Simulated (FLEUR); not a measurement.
# 1 ML Co on Mo(001), 2 substrate layers: a ladder in all numerical settings together

Wanted: the cheapest choice of all numerical settings together that holds the magnetic results of 1 ML Co on Mo(001), 2 substrate layers.

Calculated with FLEUR MaX-R8.1; PBEsol; all-electron FLAPW film, Dirac cores, scalar-relativistic bands.

**1. Starting point**

The cell holds 3 atoms: 2 Mo and 1 Co. Cell: a = 3.147 Å, b = 3.147 Å, c = 16.943 Å, α = 90.0°, β = 90.0°, γ = 90.0°. Pseudomorphic film on a typed substrate lattice, hard-sphere layer spacings, unrelaxed. Vacuum lies along c.

**2. Rung 1 (Kmax 2.34 1/bohr, mesh 4×4×1), start ferro +**

Kmax, the angular cutoffs and the mesh rise along the ladder, not all at every rung.

inpgen writes inp.xml from crystal.txt; cutoffs, mixing, functional, smearing and local orbitals are then set in the file. The k list default-1 (kpts.xml, not shown) is a Γ-centred 4×4×1 mesh; where the ranks do not divide the number of points, some are split in two of half the weight.

Contents of inp.xml:

```
<?xml version="1.0" encoding="UTF-8" standalone="no"?>
<fleurInput fleurInputVersion="0.39">
   <comment>
      CoMo2
   </comment>
   <calculationSetup>
      <cutoffs Kmax="2.34" Gmax="7.0" GmaxXC="7.0" numbands="0"/>
      <scfLoop itmax="120" minDistance="0.00002" maxIterBroyd="15" imix="Anderson" alpha="0.03" precondParam="0.0" spinf="2.0" sdNocoIR="T"/>
      <coreElectrons ctail="T" frcor="F" kcrel="0" coretail_lmax="0"/>
      <xcFunctional name="PBEs" relativisticCorrections="F"/>
      <magnetism jspins="2"/>
      <soc l_soc="F" theta="0.0" phi="0.0" spav="F"/>
      <expertModes spex="0" secvar="F"/>
      <geometryOptimization l_f="F" forcealpha="1.0" forcemix="BFGS" epsdisp="0.00001" epsforce="0.00001"/>
      <ldaU l_linMix="F" mixParam="0.05" spinf="1.0"/>
   </calculationSetup>
   <cell>
      <bzIntegration valenceElectrons="45.0" mode="hist" fermiSmearingEnergy="0.00293995">
         <kPointListSelection listName="default-1"/>
         <xi:include xmlns:xi="http://www.w3.org/2001/XInclude" href="kpts.xml"> </xi:include>
      </bzIntegration>
      <xi:include xmlns:xi="http://www.w3.org/2001/XInclude" href="sym.xml"> </xi:include>
      <filmLattice scale="1.0" dVac="11.06" dTilda="13.56">
         <bravaisMatrixFilm>
            <row-1>    5.9466468606750178     0.0000000000000000</row-1>
            <row-2>    0.0000000000000000     5.9466468606750178</row-2>
         </bravaisMatrixFilm>
         <vacuumEnergyParameters vacuum="1" spinUp="-.25" spinDown="-.25"/>
         <vacuumEnergyParameters vacuum="2" spinUp="-.25" spinDown="-.25"/>
      </filmLattice>
   </cell>
   <atomSpecies>
      <species name="Molybdenum (Mo)" element="Mo" atomicNumber="42">
         <mtSphere radius="2.35" gridPoints="777" logIncrement="0.016"/>
         <atomicCutoffs lmax="6" lnonsphr="4"/>
         <electronConfig flipSpins="F">
            <coreConfig>(1s1/2) (2s1/2) (2p1/2) (2p3/2) (3s1/2) (3p1/2) (3p3/2) (3d3/2) (3d5/2)</coreConfig>
            <valenceConfig>(4s1/2) (4p1/2) (4p3/2) (5s1/2) (4d3/2) (4d5/2)</valenceConfig>
            <stateOccupation state="(5s1/2)" spinUp="0.500000" spinDown="0.500000"/>
            <stateOccupation state="(4d3/2)" spinUp="1.000000" spinDown="1.000000"/>
            <stateOccupation state="(4d5/2)" spinUp="1.500000" spinDown="1.500000"/>
         </electronConfig>
         <energyParameters s="5" p="5" d="4" f="4"/>
         <lo type="SCLO" l="0" n="4" eDeriv="0"/>
         <lo type="SCLO" l="1" n="4" eDeriv="0"/>
      </species>
      <species name="Cobalt (Co2.000" element="Co" atomicNumber="27">
         <mtSphere radius="2.35" gridPoints="777" logIncrement="0.016"/>
         <atomicCutoffs lmax="6" lnonsphr="4"/>
         <electronConfig flipSpins="F">
            <coreConfig>(1s1/2) (2s1/2) (2p1/2) (2p3/2)</coreConfig>
            <valenceConfig>(3s1/2) (3p1/2) (3p3/2) (4s1/2) (3d3/2) (3d5/2)</valenceConfig>
            <stateOccupation state="(3d3/2)" spinUp="1.5" spinDown="1.3"/>
            <stateOccupation state="(3d5/2)" spinUp="3.0" spinDown="1.2"/>
         </electronConfig>
         <energyParameters s="4" p="4" d="3" f="4"/>
         <lo type="SCLO" l="0" n="3" eDeriv="0"/>
         <lo type="SCLO" l="1" n="3" eDeriv="0"/>
      </species>
   </atomSpecies>
   <atomGroups>
      <atomGroup species="Molybdenum (Mo)">
         <filmPos label="                   1">.0000000000 .0000000000 -2.7803032971</filmPos>
         <force calculate="T" relaxXYZ="TTT"/>
      </atomGroup>
      <atomGroup species="Molybdenum (Mo)">
         <filmPos label="                   2">1.000/2.000 1.000/2.000 .1930290374</filmPos>
         <force calculate="T" relaxXYZ="TTT"/>
      </atomGroup>
      <atomGroup species="Cobalt (Co2.000">
         <filmPos label="                   3">.0000000000 .0000000000 2.7803032971</filmPos>
         <force calculate="T" relaxXYZ="TTT"/>
      </atomGroup>
   </atomGroups>
   <output dos="F" band="F" slice="F">
      <bandDOS minEnergy="-.5*Htr" maxEnergy="0.5*Htr" sigma="0.015" storeEVData="T"/>
      <plotting iplot="0" polar="F">
         <plot TwoD="T" vec1="  1.0  0.0  0.0" vec2="  0.0  1.0  0.0" vec3="  0.0  0.0  1.0" zero="  0.0  0.0 -0.5" file="plot"/>
      </plotting>
      <moessbauerParams electricFieldGradient="F" isomerShift="F" coreHyperfine="F" valenceHyperfine="F"/>
   </output>
</fleurInput>
```

Contents of crystal.txt:

```
CoMo2
&input film=T cartesian=F /
3.14683000000  0.00000000000  0.00000000000
0.00000000000  3.14683000000  0.00000000000
0.00000000000  0.00000000000  1.00000000000
1.8897261246
1.0 1.0 1.0

3
42 0.00000000000  0.00000000000  -2.78030329709
42 0.50000000000  0.50000000000  0.19302903739
27 0.00000000000  0.00000000000  2.78030329709 : 2.000

&kpt div1=4 div2=4 div3=1 gamma=T /
```

Started as:

```sh
$ OMP_NUM_THREADS=1 inpgen -f crystal.txt > inpgen.log  # inp.xml is then edited as shown
$ OMP_NUM_THREADS=2 mpirun -n 2 fleur_MPI > fleur.log
```

The log of the run:

```text
Welcome to FLEUR        (www.flapw.de)
      MaX-Release 8.1          (www.max-centre.eu)

 ========== k-point set info ==========
 Selected k-point list: default-1
 k-point list type: mesh
 4 x 4 x 1
 Number of k points: 6

 ------------Calculation Setup---------------------------
 Number of MPI-tasks      :            2
 Number of PE/node        :            2
 Number of OMP-threads    :            2
 k-points in parallel     :            2
 pe's per k-point         :            1
 No of k-point loops      :            3
 Eigenvalue solver        :       lapack
 Number of basis functions:          130
 Approximate size of matrices (H+S) per k-point:         0.001 GB
 --------------------------------------------------------
 Iteration:     1   Distance:      29.12754117 me/bohr^3
 Iteration:     2   Distance:      27.52712708 me/bohr^3
 Iteration:     3   Distance:      23.65997314 me/bohr^3
 Iteration:     4   Distance:      18.71010047 me/bohr^3
 Iteration:     5   Distance:      14.73028135 me/bohr^3
 Iteration:     6   Distance:      11.27577938 me/bohr^3
 Iteration:     7   Distance:      12.69710384 me/bohr^3
 Iteration:     8   Distance:       7.08952786 me/bohr^3
 Iteration:     9   Distance:      14.98725845 me/bohr^3
 Iteration:    10   Distance:      11.97221370 me/bohr^3
[... 50 iterations left out ...]
 Iteration:    61   Distance:       0.00038563 me/bohr^3
 Iteration:    62   Distance:       0.00025861 me/bohr^3
 Iteration:    63   Distance:       0.00013782 me/bohr^3
 Iteration:    64   Distance:       0.00024733 me/bohr^3
 Iteration:    65   Distance:       0.00024094 me/bohr^3
 Iteration:    66   Distance:       0.00010033 me/bohr^3
 Iteration:    67   Distance:       0.00004095 me/bohr^3
 Iteration:    68   Distance:       0.00004581 me/bohr^3
 Iteration:    69   Distance:       0.00002420 me/bohr^3
 Iteration:    70   Distance:       0.00000951 me/bohr^3

 ********************************************************************
 Run finished successfully
 Stop message:
   all done
 ********************************************************************

--- out.xml (last complete iteration) ---
<iteration numberForCurrentRun="   70" overallNumber="   70">
         [... left out ...]
         <bandgap value="0.0109922541" units="eV"/>
         <sumValenceSingleParticleEnergies value="-55.0348202719" units="Htr"/>
         <FermiEnergy value="-0.1748461316" units="Htr"/>
         <valenceDensity>
            <mtCharges spin="1">
               <mtCharge atomType="1" total="5.8605200" s="1.1284134" p="2.9959101" d="1.7217729" f="0.0094628"/>
               <mtCharge atomType="2" total="5.6223887" s="1.1240885" p="3.0349034" d="1.4341840" f="0.0176629"/>
               <mtCharge atomType="3" total="8.4760905" s="1.2193194" p="3.1187039" d="4.1218152" f="0.0096305"/>
            </mtCharges>
            <mtCharges spin="2">
               <mtCharge atomType="1" total="5.4128372" s="1.1177432" p="2.9890323" d="1.2926367" f="0.0089869"/>
               <mtCharge atomType="2" total="5.6028254" s="1.1269578" p="3.0365285" d="1.4162558" f="0.0143656"/>
               <mtCharge atomType="3" total="7.4455460" s="1.1928962" p="3.0995344" d="3.1372006" f="0.0096407"/>
            </mtCharges>
            <spinDependentCharge spin="1" total="23.4305753" interstitial="3.3300855" mtSpheres="19.9589992" vacuum1="0.0440562" vacuum2="0.0974344"/>
            <spinDependentCharge spin="2" total="21.5694259" interstitial="3.0227597" mtSpheres="18.4612087" vacuum1="0.0241854" vacuum2="0.0612721"/>
            <totalCharge value="45.0000011688"/>
         </valenceDensity>
         [... left out ...]
         <magneticMomentsInMTSpheres units="muBohr">
            <globalMagMoment atomType="1" vec="0.00000   0.00000   0.44768"/>
            <localMagMoment atomType="1" vec="0.00000   0.00000   0.44768"/>
            <globalMagMoment atomType="2" vec="0.00000   0.00000   0.01956"/>
            <localMagMoment atomType="2" vec="0.00000   0.00000   0.01956"/>
            <globalMagMoment atomType="3" vec="0.00000   0.00000   1.03054"/>
            <localMagMoment atomType="3" vec="0.00000   0.00000   1.03054"/>
         </magneticMomentsInMTSpheres>
         [... left out ...]
         <totalEnergy value="    -9486.1760984434" units="Htr">
            <sumOfEigenvalues value="    -5681.8456286369">
               <coreElectrons value="-5626.8108083650"/>
               <valenceElectrons value="-55.0348202719"/>
            </sumOfEigenvalues>
            <densityCoulombPotentialIntegral value="-15090.7622448061"/>
            <densityEffectivePotentialIntegral value="-15486.3139532189"/>
            <chargeDenXCDenIntegral value="-301.2676090613"/>
            <FockExchangeEnergyValence value="0.0000000000"/>
            <FockExchangeEnergyCore value="0.0000000000"/>
         [... left out ...]
            <tkbTimesEntropy value="0.0051316283"/>
            <freeEnergy value="-9486.1812300716"/>
            <extrapolationTo0K value="-9486.1786642575"/>
         </totalEnergy>
         <densityConvergence units="me/bohr^3">
            <chargeDensity spin="1" distance="0.0000036826"/>
            <chargeDensity spin="2" distance="0.0000066447"/>
            <overallChargeDensity distance="0.0000049979"/>
            <spinDensity distance="0.0000095104"/>
         </densityConvergence>
      </iteration>
```

The job ended after 25 s (2 MPI ranks of AMD EPYC 9R45, shared host; peak memory 0.16 GiB).

Spin moment in the muffin-tin sphere by atom:

```csv
atom,spin moment in the muffin-tin sphere (μB)
Mo1,0.45
Mo2,0.02
Co3,1.03
```

Read from the output:

```yaml
free_energy: -258132.1415 eV
program_s_band_gap_on_this_mesh_in_a_metal_only_a_level_spacing: 0.01099 eV
magnetization: 1.861 μB
final_state: ferromagnetic
```

After 70 cycles the largest moment stands at 1.03 μB.

**3. Rung 1 (Kmax 2.34 1/bohr, mesh 2×4×1), start antiferro q=(1/2,1/2,0) +-**

The second start gives the energy difference between the two end states, the quantity that is followed up the ladder. Its q is in fractions of the primitive cell's reciprocal vectors.

The k list default-1 (kpts.xml, not shown) is a Γ-centred 2×4×1 mesh.

inp.xml: that of step 2 with these lines changed.

```diff
@@ -17,3 +17,3 @@
    <cell>
-      <bzIntegration valenceElectrons="45.0" mode="hist" fermiSmearingEnergy="0.00293995">
+      <bzIntegration valenceElectrons="90.0" mode="hist" fermiSmearingEnergy="0.00293995">
          <kPointListSelection listName="default-1"/>
@@ -24,4 +24,4 @@
          <bravaisMatrixFilm>
-            <row-1>    5.9466468606750178     0.0000000000000000</row-1>
-            <row-2>    0.0000000000000000     5.9466468606750178</row-2>
+            <row-1>   11.8932937213500356     0.0000000000000000</row-1>
+            <row-2>    5.9466468606750178     5.9466468606750178</row-2>
          </bravaisMatrixFilm>
@@ -59,2 +59,15 @@
       </species>
+      <species name="Cobalt (Co-2.000" element="Co" atomicNumber="27">
+         <mtSphere radius="2.35" gridPoints="777" logIncrement="0.016"/>
+         <atomicCutoffs lmax="6" lnonsphr="4"/>
+         <electronConfig flipSpins="F">
+            <coreConfig>(1s1/2) (2s1/2) (2p1/2) (2p3/2)</coreConfig>
+            <valenceConfig>(3s1/2) (3p1/2) (3p3/2) (4s1/2) (3d3/2) (3d5/2)</valenceConfig>
+            <stateOccupation state="(3d3/2)" spinUp="1.3" spinDown="1.5"/>
+            <stateOccupation state="(3d5/2)" spinUp="1.2" spinDown="3.0"/>
+         </electronConfig>
+         <energyParameters s="4" p="4" d="3" f="4"/>
+         <lo type="SCLO" l="0" n="3" eDeriv="0"/>
+         <lo type="SCLO" l="1" n="3" eDeriv="0"/>
+      </species>
    </atomSpecies>
@@ -66,3 +79,8 @@
       <atomGroup species="Molybdenum (Mo)">
-         <filmPos label="                   2">1.000/2.000 1.000/2.000 .1930290374</filmPos>
+         <filmPos label="                   2">1.000/2.000 .0000000000 -2.7803032971</filmPos>
+         <force calculate="T" relaxXYZ="TTT"/>
+      </atomGroup>
+      <atomGroup species="Molybdenum (Mo)">
+         <filmPos label="                   3">.0000000000 1.000/2.000 .1930290374</filmPos>
+         <filmPos label="                   4">1.000/2.000 1.000/2.000 .1930290374</filmPos>
          <force calculate="T" relaxXYZ="TTT"/>
@@ -70,3 +88,7 @@
       <atomGroup species="Cobalt (Co2.000">
-         <filmPos label="                   3">.0000000000 .0000000000 2.7803032971</filmPos>
+         <filmPos label="                   5">.0000000000 .0000000000 2.7803032971</filmPos>
+         <force calculate="T" relaxXYZ="TTT"/>
+      </atomGroup>
+      <atomGroup species="Cobalt (Co-2.000">
+         <filmPos label="                   6">1.000/2.000 .0000000000 2.7803032971</filmPos>
          <force calculate="T" relaxXYZ="TTT"/>
```

Contents of crystal.txt:

```
CoMo2
&input film=T cartesian=F /
6.29366000000  0.00000000000  0.00000000000
3.14683000000  3.14683000000  0.00000000000
0.00000000000  0.00000000000  1.00000000000
1.8897261246
1.0 1.0 1.0

6
42 0.00000000000  0.00000000000  -2.78030329709
42 0.50000000000  0.00000000000  -2.78030329709
42 0.00000000000  0.50000000000  0.19302903739
42 0.50000000000  0.50000000000  0.19302903739
27 0.00000000000  0.00000000000  2.78030329709 : 2.000
27 0.50000000000  0.00000000000  2.78030329709 : -2.000

&kpt div1=2 div2=4 div3=1 gamma=T /
```

Started as:

```sh
$ OMP_NUM_THREADS=1 inpgen -f crystal.txt > inpgen.log  # inp.xml is then edited as shown
$ OMP_NUM_THREADS=4 fleur_MPI > fleur.log
```

The log of the run:

```text
[banner, memory and clock lines left out]
Welcome to FLEUR        (www.flapw.de)
      MaX-Release 8.1          (www.max-centre.eu)

 ========== k-point set info ==========
 Selected k-point list: default-1
 k-point list type: mesh
 2 x 4 x 1
 Number of k points: 5

 [... set-up left out ...]
 Iteration:     1   Distance:      28.75729824 me/bohr^3
 Iteration:     2   Distance:      26.90483822 me/bohr^3
 Iteration:     3   Distance:      23.65005522 me/bohr^3
 Iteration:     4   Distance:      15.79578287 me/bohr^3
 Iteration:     5   Distance:      12.13691240 me/bohr^3
 Iteration:     6   Distance:       8.39356641 me/bohr^3
 Iteration:     7   Distance:       9.28265615 me/bohr^3
 Iteration:     8   Distance:       5.33503063 me/bohr^3
[... lines left out ...]
[... 34 iterations left out ...]
[... lines left out ...]
 Iteration:    49   Distance:       0.00007680 me/bohr^3
 Iteration:    50   Distance:       0.00005376 me/bohr^3
 Iteration:    51   Distance:       0.00002838 me/bohr^3
 Iteration:    52   Distance:       0.00002381 me/bohr^3
 Iteration:    53   Distance:       0.00002907 me/bohr^3
 Iteration:    54   Distance:       0.00001290 me/bohr^3

 ********************************************************************
 Run finished successfully
 Stop message:
   all done
 ********************************************************************

--- out.xml (last complete iteration) ---
<iteration numberForCurrentRun="   54" overallNumber="   54">
         [... left out ...]
         <bandgap value="0.0681976950" units="eV"/>
         <sumValenceSingleParticleEnergies value="-110.3776824902" units="Htr"/>
         <FermiEnergy value="-0.1766679371" units="Htr"/>
         [... left out ...]
         <magneticMomentsInMTSpheres units="muBohr">
            <globalMagMoment atomType="1" vec="0.00000   0.00000   0.29183"/>
            <globalMagMoment atomType="2" vec="0.00000   0.00000  -0.29171"/>
            <globalMagMoment atomType="3" vec="0.00000   0.00000  -0.00001"/>
            <globalMagMoment atomType="4" vec="0.00000   0.00000   1.30685"/>
            <globalMagMoment atomType="5" vec="0.00000   0.00000  -1.30685"/>
         </magneticMomentsInMTSpheres>
         [... left out ...]
         <totalEnergy value="   -18972.3621141739" units="Htr">
            <sumOfEigenvalues value="   -11364.2783448662">
               <coreElectrons value="-11253.9006623760"/>
               <valenceElectrons value="-110.3776824902"/>
            </sumOfEigenvalues>
         [... left out ...]
            <freeEnergy value="-18972.3711005942"/>
            <extrapolationTo0K value="-18972.3666073841"/>
         </totalEnergy>
         <densityConvergence units="me/bohr^3">
            <chargeDensity spin="1" distance="0.0000063043"/>
            <chargeDensity spin="2" distance="0.0000076629"/>
            <overallChargeDensity distance="0.0000055226"/>
            <spinDensity distance="0.0000129007"/>
         </densityConvergence>
      </iteration>
```

Elapsed: 40 s, on 1 MPI rank; peak memory 0.19 GiB.

Spin moment in the muffin-tin sphere by atom:

```csv
atom,spin moment in the muffin-tin sphere (μB)
Mo1,0.29
Mo2,-0.29
Mo3,0.00
Mo4,0.00
Co5,1.31
Co6,-1.31
```

Numbers from this step:

| Item | Value |
| --- | --- |
| free energy | -516264.5180 eV |
| program's band gap on this mesh (in a metal only a level spacing) | 0.06820 eV |
| magnetization | 0 μB |
| final state | antiferromagnetic |

This start lies -117.6 meV a seeded atom from the first; its largest moment is 1.31 μB.

(Continued in part 2 of 3.)

[Logs and program files are shortened in this print: banners, set-up blocks, solver, clock and traceback lines can be left out without a mark of their own.]

[Logs are printed without paths, hosts, clocks, repeated set-up lines and the standing remarks that a program may print on its own settings, such as how far it seeks lower states.]

[Hosts, paths, dates, database ids (printed as entryN), source tags and the programs' standing remarks are cut or masked in the printed files.]

[Where a cell is said to come from a database of computed structures, the database is the Materials Project.]
